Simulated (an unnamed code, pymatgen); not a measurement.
**YAl₂Pd: calculated diffraction lines**

```cif
data_sample
_cell_length_a 4.33052
_cell_length_b 18.49122
_cell_length_c 4.02061
_cell_angle_alpha 90.0000
_cell_angle_beta 90.0000
_cell_angle_gamma 90.0000
_space_group_name_H-M_alt 'Cmmm'
_space_group_IT_number 65
loop_
_space_group_symop_operation_xyz
  'x,y,z'
  '-x,-y,-z'
  '-x,-y,z'
  'x,y,-z'
  'x,-y,-z'
  '-x,y,z'
  '-x,y,-z'
  'x,-y,z'
  'x+1/2,y+1/2,z'
  '-x+1/2,-y+1/2,-z'
  '-x+1/2,-y+1/2,z'
  'x+1/2,y+1/2,-z'
  'x+1/2,-y+1/2,-z'
  '-x+1/2,y+1/2,z'
  '-x+1/2,y+1/2,-z'
  'x+1/2,-y+1/2,z'
loop_
_atom_site_label
_atom_site_type_symbol
_atom_site_fract_x
_atom_site_fract_y
_atom_site_fract_z
_atom_site_occupancy
  Pd1 Pd 0.500000 0.42070 0.000000 1
  Y1 Y 0.500000 0.14422 0.500000 1
  Al1 Al 0.500000 0.000000 0.000000 1
  Al2 Al 0.000000 0.000000 0.500000 1
  Al3 Al 0.500000 0.28734 0.000000 1
```

The structure is made up (other elements in a known structure type) and was relaxed with DFT (PBE) in that symmetry; it need not be stable.

Give the powder pattern for neutrons of λ = 1.594 Å, 2θ from 5° to 60° (lines of intensity 2 or more; no thermal factor).

```csv
2θ (°),d (Å),I,hkl
9.890,9.2456,5.7,020
19.855,4.6228,7.0,040
24.967,3.6871,2.5,021
25.997,3.5434,16.1,130
30.462,3.0337,17.9,041
31.794,2.9098,42.1,111
34.892,2.6584,100.0,131
38.033,2.4460,37.6,061
40.467,2.3045,20.5,151
41.392,2.2551,68.0,170
43.195,2.1653,47.5,200
46.714,2.0103,41.5,002
46.873,2.0039,17.1,081
47.809,1.9669,8.4,171
47.965,1.9608,2.7,240
50.854,1.8563,2.6,190
51.230,1.8435,2.4,042
53.773,1.7624,13.1,241
54.235,1.7485,8.6,132
56.447,1.6853,4.9,191
56.642,1.6800,18.1,0 10 1
58.890,1.6213,35.9,261
```

The strongest lines are 131 at 34.89°, 170 at 41.39° and 200 at 43.20°. These are simulated lines (pymatgen; kinematic powder neutron diffraction, constant wavelength, bound coherent scattering lengths of natural elements, Lorentz factor 1/(sin² θ cos θ), nuclear scattering alone).

Intensity goes as |F|² × multiplicity × Lorentz factor, with F = Σ b exp(−B s²) × Σ exp 2πi(hx + ky + lz) over the elements, s = sin θ/λ (b in fm):

| hkl | s (Å⁻¹) | Pd: b·T × phase sum | Y: b·T × phase sum | Al: b·T × phase sum | abs F | m | L | I |
| --- | --- | --- | --- | --- | --- | --- | --- | --- |
| 131 | 0.188 | 5.91 × (0.30) | 7.75 × (-3.65) | 3.45 × (-6.59) | 49.2 | 8 | 11.7 | 100.0 |
| 040 | 0.108 | 5.91 × (-1.64) | 7.75 × (-3.54) | 3.45 × (6.36) | 15.2 | 2 | 34.2 | 7.0 |
| 130 | 0.141 | 5.91 × (0.30) | 7.75 × (3.65) | 3.45 × (-2.59) | 21.1 | 4 | 20.3 | 16.1 |

For 131, |F| is 60 % of what all atoms in phase would give; for 040 it is 18 %.

Wall times of the underlying runs (YAl2Pd), all on 4 threads of Intel Xeon Platinum 8581C at 2.30GHz (Emerald Rapids), shared host:

| program | run | level | atoms | k-mesh | cutoff | wall time |
| --- | --- | --- | --- | --- | --- | --- |
| pymatgen | neutron powder pattern | – | – | – | – | 0.93 s |
| unnamed code | cell relaxation | PBE | 8 | 7×7×7 | 420 eV | 25 s |

[Logs are printed without paths, hosts, clocks, repeated set-up lines and the standing remarks that a program may print on its own settings, such as how far it seeks lower states.]

[A formula made up here can match a known compound.]
